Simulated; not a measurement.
Entries from a set of simulations; values are calculated unless marked as measured.

### Simulated STM of 1T-VSeTe, 2 layers, AA

The cell holds 6 atoms: 2 Te, 2 V and 2 Se. Cell: a = 3.378 Å, b = 3.378 Å, c = 26.456 Å, α = 90.0°, β = 90.0°, γ = 120.0°. Vacuum lies along c.

| Property | Result |
| --- | --- |
| method | plane-wave DFT, LDA, built-in PAW; Tersoff-Hamann images (and 1 further level or step) |
| program | unnamed code |
| settings of one run | cutoff 420 eV, 24×24×1 k-mesh, Fermi-Dirac occupations, smearing width 0.05 eV, collinear spin, surface 1T-VSeTe, 2 layers, AA, biases (-1, -1.5, -2.5, 1, 1.5, 2.5) V, heights (3.5) Å, starting moments 0 -0.08 -0 -0.01 0.37 0 μB |
| cost | 4 runs, 9 min in all on 4 threads of Arm Neoverse V2, shared host (the runs of this entry) |
| notes | The run is spin-polarised, with a total moment of 0.36 μB a cell (absolute 0.51). The program’s warnings: xc potential rough in thin density. Spin-orbit coupling is left out, which matters for the bands of elements this heavy. |
| work function | 5.29 eV |
| filled states, sample bias -1 V, setpoint the mean density at 3.5 Å | corrugation 0.25 Å, highest over Se |
| filled states, sample bias -1.5 V, setpoint the mean density at 3.5 Å | corrugation 0.25 Å, highest over Se |
| filled states, sample bias -2.5 V, setpoint the mean density at 3.5 Å | corrugation 0.30 Å, highest over Se |
| empty states, sample bias +1 V, setpoint the mean density at 3.5 Å | corrugation 0.21 Å, highest over Se |
| empty states, sample bias +1.5 V, setpoint the mean density at 3.5 Å | corrugation 0.12 Å, highest over Se |
| empty states, sample bias +2.5 V, setpoint the mean density at 3.5 Å | corrugation 0.087 Å, highest over Se |

The bright spots lie over Se in the filled states and over Se in the empty states, with corrugations from 0.087 to 0.30 Å. Between 3 and 5 Å the density falls as exp(−2κz) with κ from 1.09 to 1.33 Å⁻¹, so the current drops by a factor of 8.8 to 14 per ångström.

[Hosts, paths, dates, database ids (printed as entryN), source tags and the programs' standing remarks are cut or masked in the printed files.]
